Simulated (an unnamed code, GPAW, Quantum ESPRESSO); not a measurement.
# Effective band structure of Nb5W (W on 17 % of the Nb sites, one arrangement), part 6 of 7

How much of the parent's band structure survives the second element in Nb5W (W on 17 % of the Nb sites, one arrangement)? Spin–orbit coupling is left out of the bands unless a step names it.

unnamed code, Quantum ESPRESSO 7.5 and GPAW 26.7.0; DFT, PBE, plane-wave PAW, default files, scalar-relativistic (the session's first sound run).

So far. Step 2 (Effective bands): The largest force component on a free atom is 0.031 eV/Å, a little over the usual target of 0.03 eV/Å. At the Fermi level the DOS is 19.15 states/eV a cell, and on the broadened curves Nb 4d holds 72 % of the total there. Step 4 (Quantum ESPRESSO: self-consistent run): The run ends at a pressure of -3.50 GPa, with forces up to 0.032 eV/Å.

The structure was built from a prototype and need not be the compound's stable phase.

## 7. GPAW, plane waves

This step: DFT, PBE, PAW datasets of GPAW, plane waves, scalar-relativistic (GPAW 26.7.0).

GPAW, with its own PAW datasets and plane waves, is a further check on the main run's cell.

File run.py:

```python
import json
import numpy as np
from ase import Atoms
from ase.parallel import paropen
from gpaw import GPAW, PW, FermiDirac, Mixer, MixerDif, setup_paths

atoms = Atoms(['W', 'Nb', 'Nb', 'Nb', 'Nb', 'Nb', 'Nb', 'Nb', 'Nb', 'W', 'Nb', 'Nb'],
              cell=[[-4.20875, 0.0, 4.20875], [-4.20875, 0.0, -4.20875], [-2.104375, -6.313125, 0.0]],
              scaled_positions=[[0.333333, 0.833333, 0.666667], [0.164393, 0.664393, 0.342602], [0.002273, 0.502273, -0.009269], [0.333333, 0.333333, 0.666667], [0.166124, 0.166124, 0.335718], [0.000543, 0.000543, -0.002385], [0.833333, 0.833333, 0.666667], [0.666124, 0.666124, 0.335718], [0.500543, 0.500543, -0.002385], [0.833333, 0.333333, 0.666667], [0.664393, 0.164393, 0.342602], [0.502273, 0.002273, -0.009269]],
              pbc=(True, True, True))
params = dict(mode=PW(420),
              xc='PBE',
              kpts={'size': (6, 6, 6), 'gamma': True},
              occupations=FermiDirac(0.05),
              nbands=-14,
              maxiter=200,
              txt='gs.txt')
atoms.calc = calc = GPAW(**params)
atoms.get_potential_energy()
ef = calc.get_fermi_level()
nk, ns = len(calc.get_ibz_k_points()), calc.get_number_of_spins()
out = dict(free=atoms.get_potential_energy(force_consistent=True), ef=ef, nel=calc.get_number_of_electrons(), cell=atoms.cell[:], frac=atoms.get_scaled_positions(wrap=False),
           eig=[[calc.get_eigenvalues(k, s) for k in range(nk)] for s in range(ns)], forces=atoms.get_forces(apply_constraint=False))
out['site_potential'] = calc.get_atomic_electrostatic_potentials()
dos = calc.dos(shift_fermi_level=False)
e = ef + np.arange(-30, 12, 0.05)
out['e'], out['dos'] = e - ef, dos.raw_dos(e, width=0.1)
kpts = [[0.0, 0.0, 0.0], [0.0, 0.0, -0.15], [0.0, 0.0, -0.3], [0.0, 0.0, -0.45], ..., [-0.125, -0.125, 0.4375]]  # list cut here
bands = calc.fixed_density(kpts=kpts, symmetry='off', txt='bands.txt', convergence={'bands': -3})
out['band_e'] = [[bands.get_eigenvalues(k, s) for k in range(len(kpts))] for s in range(ns)]
bands.write('bands.gpw', mode='all')
with paropen('out.json', 'w') as f:
    json.dump(out, f, default=lambda a: a.tolist())
```

Started as:

```console
> OMP_NUM_THREADS=1 mpirun -n 8 gpaw python run.py > run.log
```

Numbers of over 12 decimals in the logs are rounded to 6 here.

The program printed:

```text
__  _  _
 | _ |_)|_||  |
 |__||  | ||/\| - 26.7.0

units:  Angstrom and eV
cores:  8
OpenMP: True

Versions:

Paths:

Git-hashes:

OMP_NUM_THREADS: 1

Environment variables:
  GPAW_CPUPY:          False
  GPAW_DEBUG:          False
  GPAW_MPI_BACKEND:    cgpaw
  GPAW_MPI_OPTIONS:    None
  GPAW_NO_C_EXTENSION: False
  GPAW_NO_GPU_MPI:     False
  GPAW_TRACE:          False
  GPAW_USE_GPUS:       False

Input parameters:
  mode=PW(ecut=420.0),
  kpts=MonkhorstPack(size=(6, 6, 6), gamma=True),
  maxiter=200,
  nbands=-14,
  occupations=Occupations(name='fermi-dirac', width=0.05, fixmagmom=False),
  xc=XC(name='PBE')

Diagonalizing LCAO Hamiltonian
Converting LCAO to pw mode

                          Nb
                   Nb
            W       Nb         Nb

              Nb        Nb
       Nb         Nb      Nb
                   Nb
            W

Atoms  # Å, Bohr magnetons
|    | symbol |         x |         y |         z |    initial magnetic moments |
|----|--------|-----------|-----------|-----------|-----------------------------|
|  0 |      W | -6.313123 | -4.208752 | -2.104375 | ( 0.0000,  0.0000,  0.0000) |
|  1 |     Nb | -4.209116 | -2.162889 | -2.104375 | ( 0.0000,  0.0000,  0.0000) |
|  2 |     Nb | -2.104003 |  0.058516 | -2.104375 | ( 0.0000,  0.0000,  0.0000) |
|  3 |     Nb | -4.208748 | -4.208752 | -0.000000 | ( 0.0000,  0.0000,  0.0000) |
|  4 |     Nb | -2.104825 | -2.119430 |  0.000000 | ( 0.0000,  0.0000,  0.0000) |
|  5 |     Nb |  0.000448 |  0.015057 |  0.000000 | ( 0.0000,  0.0000,  0.0000) |
|  6 |     Nb | -8.417498 | -4.208752 |  0.000000 | ( 0.0000,  0.0000,  0.0000) |
|  7 |     Nb | -6.313575 | -2.119430 | -0.000000 | ( 0.0000,  0.0000,  0.0000) |
|  8 |     Nb | -4.208302 |  0.015057 |  0.000000 | ( 0.0000,  0.0000,  0.0000) |
|  9 |      W | -6.313123 | -4.208752 |  2.104375 | ( 0.0000,  0.0000,  0.0000) |
| 10 |     Nb | -4.209116 | -2.162889 |  2.104375 | ( 0.0000,  0.0000,  0.0000) |
| 11 |     Nb | -2.104003 |  0.058516 |  2.104375 | ( 0.0000,  0.0000,  0.0000) |

Unit cell  # Å
| periodic |         x |         y |         z |  lengths |    angles |
|----------|-----------|-----------|-----------|----------|-----------|
|      yes | -4.208750 |  0.000000 |  4.208750 | 5.952071 | 77.079034 |
|      yes | -4.208750 |  0.000000 | -4.208750 | 5.952071 | 77.079034 |
|      yes | -2.104375 | -6.313125 |  0.000000 | 6.654618 | 90.000000 |

Number of symmetries: 2
Symmetry operations  # r_c * U_cc + t_c -> r_c
|   | kind |            matrix            |
|---|------|------------------------------|
| 0 |  E   |  1, 0, 0,  0, 1, 0,  0, 0, 1 |
| 1 |  σ   |  0, 1, 0,  1, 0, 0,  0, 0, 1 |

BZ-sampling:
  Number of BZ points: 216
  Number of IBZ points: 68

  Monkhorst-Pack size: [6, 6, 6]
  Monkhorst-Pack shift: [0.083333, 0.083333, 0.083333]

K-points  # in reciprocal-cell coordinates
|     |                                coordinates |     weight |
|-----|--------------------------------------------|------------|
|   0 | (  0.00000000,   0.00000000,   0.00000000) | 0.00462963 |
|   1 | (  0.00000000,   0.00000000,   0.16666667) | 0.00925926 |
|   2 | (  0.00000000,   0.00000000,   0.33333333) | 0.00925926 |
|   3 | (  0.00000000,   0.00000000,   0.50000000) | 0.00462963 |
|   4 | (  0.16666667,  -0.16666667,   0.00000000) | 0.00925926 |
|   5 | (  0.16666667,  -0.16666667,   0.16666667) | 0.01851852 |
|   6 | (  0.16666667,  -0.16666667,   0.33333333) | 0.01851852 |
|   7 | (  0.16666667,  -0.16666667,   0.50000000) | 0.00925926 |
|   8 | (  0.16666667,   0.00000000,  -0.33333333) | 0.01851852 |
|   9 | (  0.16666667,   0.00000000,  -0.16666667) | 0.01851852 |
| ... |                                            |            |
|  67 | (  0.50000000,   0.50000000,   0.50000000) | 0.00462963 |

Plane wave coefficients: 4387
Cutoff: 420.0 eV

Spin-components: 1 (collinear spins)
Bands:           93
Projectors:      72
Spin-degeneracy: 2
Datatype:        complex128

  Storage: CPU
  Wave functions: 440_453_952 bytes (55_056_744 per core)
  Projectors: 156_290_112 bytes (19_536_264 per core)

Parallelization:
  kpt:    8
  domain: 1
  band:   1

Density:
  Valence electrons: 158.0
  Components: 1
  Grid points: [30 30 32]
  Charge: 0.0  # |e|

Potential:
  Grid points: [30 30 32]

species:
  W:
    name:    Tungsten
    Z:       74.0
    valence: 14
    core:    60
    charge:  0.0  # [|e|]
    file:    W.PBE.gz
    compensation charges:
      type: gauss
      rc: 0.40  # [Å]
      lmax: 2
    cutoffs:
      filter: 2.36  # [Å]
      core: 3.02  # [Å]
    projectors
    | kind |    occ | energy [eV] | rcut [Å] |
    |------|--------|-------------|----------|
    |   5s |  2.000 |     -78.830 |    1.344 |
    |   6s |  2.000 |      -5.697 |    1.344 |
    |   5p |  6.000 |     -43.233 |    1.355 |
    |   6p |  0.000 |      -1.367 |    1.355 |
    |   5d |  4.000 |      -4.494 |    1.228 |
    |    d |        |      22.717 |    1.228 |

    Using partial waves for W as LCAO basis

  Nb:
    name:    Niobium
    Z:       41.0
    valence: 13
    core:    28
    charge:  0.0  # [|e|]
    file:    Nb.PBE.gz
    compensation charges:
      type: gauss
      rc: 0.40  # [Å]
      lmax: 2
    cutoffs:
      filter: 2.35  # [Å]
      core: 1.51  # [Å]
    projectors
    | kind |    occ | energy [eV] | rcut [Å] |
    |------|--------|-------------|----------|
    |   4s |  2.000 |     -58.361 |    1.323 |
    |   5s |  1.000 |      -3.980 |    1.323 |
    |   4p |  6.000 |     -34.526 |    1.323 |
    |   5p |  0.000 |      -1.111 |    1.323 |
    |   4d |  4.000 |      -3.041 |    1.244 |
    |    d |        |      24.171 |    1.244 |

    Using partial waves for Nb as LCAO basis

Reference energy: -1916604.821201  # eV

eigensolver:
  PPCG
  Converge bands: occupied
  niter=2

density mixing:
  MSR1-Mixer
  Pratt-step length: 0.05
  Maximum mixing coefficient: 0.75
  Old densities: 10
  SVD Regularization: 0.005
  Good broyden scale: 1.0
  Trust region scale: 1.0
  Backstep threshold: 4.0
  History deletion threshold: 6.0
  Fourier metric: weight=20.0, sigma=0.015

occupation numbers:
  Fermi-Dirac:
    width: 0.0500  # eV

poisson solver:
  ecut: 3360.0  # eV

xc functional:
  name: PBE with 2 nearest neighbor stencil

convergence criteria:
- Maximum [total energy] change in last 3 cyles: 0.0005 eV / valence electron
- Maximum integral of absolute [dens]ity change: 0.0001 electrons / valence electron
- Maximum integral of absolute [eigenst]ate change: 4e-08 eV^2 / valence electron
maximum number of iterations: 200

SCF iterations
|iter     |      energy | eigst |  dens |
|---------|-------------|-------|-------|
|iter:   1| -130.876619 | +0.16 |       |
|iter:   2| -128.423224 | -1.40 | -0.98 |
|iter:   3| -124.862550 | -0.81 | -1.05 |
|iter:   4| -123.005674 | -0.53 | -1.23 |
|iter:   5| -122.044549 | -1.18 | -1.53 |
|iter:   6| -122.071478 | -2.09 | -1.94 |
|iter:   7| -122.082455c| -2.93 | -2.15 |
|iter:   8| -122.080055c| -3.40 | -2.65 |
|iter:   9| -122.079384c| -3.99 | -3.00 |
|iter:  10| -122.079497c| -4.30 | -3.35 |
|iter:  11| -122.079342c| -4.87 | -3.35 |
|iter:  12| -122.079380c| -5.25 | -3.78 |
|iter:  13| -122.079365c| -5.50 | -3.74 |
|iter:  14| -122.079353c| -6.05 | -3.97 |
|iter:  15| -122.079354c| -6.52 | -4.50c|
|iter:  16| -122.079353c| -7.08 | -4.43c|
|iter:  17| -122.079353c| -7.58c| -5.01c|

Converged in 17 steps
Energy contributions relative to reference atoms: (reference = -1916604.821201)

Energy contributions:
  Kinetic:         -23.192694
  Coulomb:         -31.651264
  Zero:             -0.438264
  External:          0.000000
  Xc:              -66.719082
  Entropy:          -0.156099
  Spinorbit:         0.000000
  ----------------------------
  Free energy:    -122.157403
  Extrapolated:   -122.079353

dipole moment: (31.409655, -88.682014, -0.000000)  # |e|*Ang

Fermi level: 11.281
Eigenvalues  # (at kpt = [0.000, 0.000, 0.000])
| band index |      eig [eV] | occ [0-2] |
|------------|---------------|-----------|
|          0 |       -62.221 |     2.000 |
|        ... |               |           |
|         71 |        10.812 |     2.000 |
|         72 |        10.826 |     2.000 |
|         73 |        10.969 |     1.996 |
|         74 |        11.118 |     1.926 |
|         75 |        11.139 |     1.890 |
|         76 |        11.202 |     1.659 |
|         77 |        11.232 |     1.451 |
|         78 |        11.272 |     1.091 |
|         79 |        11.295 |     0.858 |
|         80 |        11.476 |     0.040 |
|         81 |        11.574 |     0.006 |
|         82 |        11.715 |     0.000 |
|         83 |        11.863 |     0.000 |
|         84 |        11.965 |     0.000 |
|         85 |        12.103 |     0.000 |
|         86 |        12.150 |     0.000 |
|        ... |               |           |
|         92 |        14.340 |     0.000 |

No gap
No difference between direct/indirect transitions

Forces  # eV/Ang
|        x |        y |        z |
|----------|----------|----------|
|  0.00001 |  0.00027 |  0.00044 |  # W    0
| -0.00022 | -0.03195 |  0.00062 |  # Nb   1
|  0.00019 |  0.03166 |  0.00018 |  # Nb   2
| -0.00051 |  0.00032 | -0.00000 |  # Nb   3
| -0.00075 |  0.02708 |  0.00000 |  # Nb   4
|  0.00008 | -0.02714 |  0.00000 |  # Nb   5
|  0.00047 |  0.00023 |  0.00000 |  # Nb   6
|  0.00052 |  0.02701 |  0.00000 |  # Nb   7
|  0.00033 | -0.02747 |  0.00000 |  # Nb   8
|  0.00001 |  0.00027 | -0.00044 |  # W    9
| -0.00022 | -0.03195 | -0.00062 |  # Nb  10
|  0.00019 |  0.03166 | -0.00018 |  # Nb  11

  Forces:   1.156  # ╸

Max RSS: 439.316  # MiB
```

Hardware: 8 MPI ranks of Arm Neoverse V2, shared host.

This step gave:

```
free energy            : -122.1574 eV
Fermi energy           : 11.28 eV
DOS at the Fermi level : 19.36 states/eV/cell
```

A(k,E), total over k along the path and E. Zero: Fermi level.

Ten even steps from '_' (0.00 eV⁻¹) to '@' (3.47 eV⁻¹), each cell a mean:
```
____________________________________________________________
____________________________________________________________
____________________________________________________________
______::____________________________________________________
____::::__..______..____::--::______________::::..______..__
..::++--::________..::______::==......==--::::::--__________
@@##..______________....__..----%%@@%%==++%%++==::____::____
::--..________________::..::..::::::------::----..::__..____
____::________________..==----..______....____..::::==..____
____..::______________----::..__________________..::--..____
______..::________..------________________________==..::____
________....____..::::::....____________________....----::__
________..------------____..__________________....____..----
______..::--------__________..__________..::::..________::--
______..____....________________________........__________..
____..______________________..________....__________________
____..________________________::______::____________________
__::__________________________..::..::______________________
--..____________________________..::..______________________
____________________________________________________________
____________________________________________________________
____________________________________________________________
```
Columns: k along the path (Å⁻¹) from 0 to 6.70 (not evenly spaced); rows upwards: E (eV) from -8.7 to 3.7.

Peaks of A(k,E) at the labelled points: for each region the eleven nearest the zero at most, each over 6 % of that point's highest, and the highest may be left out; weight and spread sum the levels within three half widths or 0.3 eV, so near peaks share levels. Peaks of the spectral function:

```tsv
point	weight on	E (eV)	A (1/eV)	weight near the peak	rms spread of levels (eV)
Γ	total	-6.66	2.043	0.961	0
Γ	total	-0.02	5.963	2.89	0.026
X	total	-4.14	2.144	0.975	0.01
X	total	-3.44	2.182	0.989	0.007
U	total	-3.2	2.093	0.974	0.029
U	total	-2.38	2.14	0.977	0.003
U	total	0.46	1.81	1.005	0.101
K	total	-3.22	2.119	0.974	0.028
K	total	-2.3	1.888	1.007	0.115
K	total	0.42	2.051	0.973	0.03
L	total	-4.4	0.894	0.373	0
L	total	-3.92	1.149	0.496	0
L	total	-3.44	0.37	0.117	0.025
L	total	-0.14	3.298	1.97	0.119
L	total	1.2	1.712	0.991	0.079
W	total	-2.76	2.13	0.985	0.008
W	total	-1.22	3.272	1.955	0.138
W	total	1.64	0.308	0.183	0.135
```

The DOS by E, zero at the Fermi level; read off at these points:

E (eV), DOS (states/eV/cell) and a bar:
```
    -7.85        0.0 
    -7.65        0.0 
    -7.35        0.0 
    -7.15        0.0 
    -6.95        0.0 
    -6.65        0.1 
    -6.45        0.5 #
    -6.25        0.6 #
    -5.95        0.8 #
    -5.75        1.5 ##
    -5.45        0.9 #
    -5.25        1.6 ##
    -5.05        1.8 ###
    -4.75        2.2 ###
    -4.55        3.0 ####
    -4.35        6.1 #########
    -4.05        3.3 #####
    -3.85        6.9 ##########
    -3.65       12.1 ##################
    -3.35       14.1 #####################
    -3.15       16.6 ########################
    -2.95       15.1 ######################
    -2.75       18.5 ###########################
    -2.65       14.9 ######################
    -2.45       14.1 #####################
    -2.25       11.2 ################
    -1.95       18.6 ###########################
    -1.75       11.5 #################
    -1.55       12.2 ##################
    -1.25       12.2 ##################
    -1.05       17.2 #########################
    -0.75       14.4 #####################
    -0.55       19.1 ############################
    -0.45       20.0 #############################
    -0.35       17.3 #########################
    -0.05       17.8 ##########################
     0.05       20.3 ##############################
     0.15       18.6 ###########################
     0.35       20.5 ##############################
     0.65       14.2 #####################
     0.85       12.1 ##################
```

Levels are drawn here with a half width of 0.15 eV, so heights of A(k,E) don't compare between steps with other widths.

## 8. Cross-check between programs

Each program ran the same cell and functional with its own potentials and basis. Levels are from each run's zero of energy.

```tsv
quantity	unnamed code	QE	GPAW
level at Γ (eV)	-6.68	-6.68	-6.66
level at Γ (eV)	-0.05	-0.05	-0.05
level at Γ (eV)	-0.01	-0.01	-0.01
level at Γ (eV)	0.01	0.01	0.01
level at X (eV)	-4.17	-4.16	-4.14
level at X (eV)	-3.46	-3.46	-3.45
level at U (eV)	-3.20	-3.20	-3.19
level at U (eV)	-2.38	-2.38	-2.37
level at U (eV)	0.47	0.47	0.46
```

(Continued in part 7 of 7.)

[Logs are printed without paths, hosts, clocks, repeated set-up lines and the standing remarks that a program may print on its own settings, such as how far it seeks lower states.]

[Hosts, paths, dates, database ids (printed as entryN), source tags and the programs' standing remarks are cut or masked in the printed files.]

[Maps of the electrostatic potential energy from the unnamed code leave out the sawtooth potential of an applied field or a dipole correction, so their vacuum need not be flat; work functions include it.]
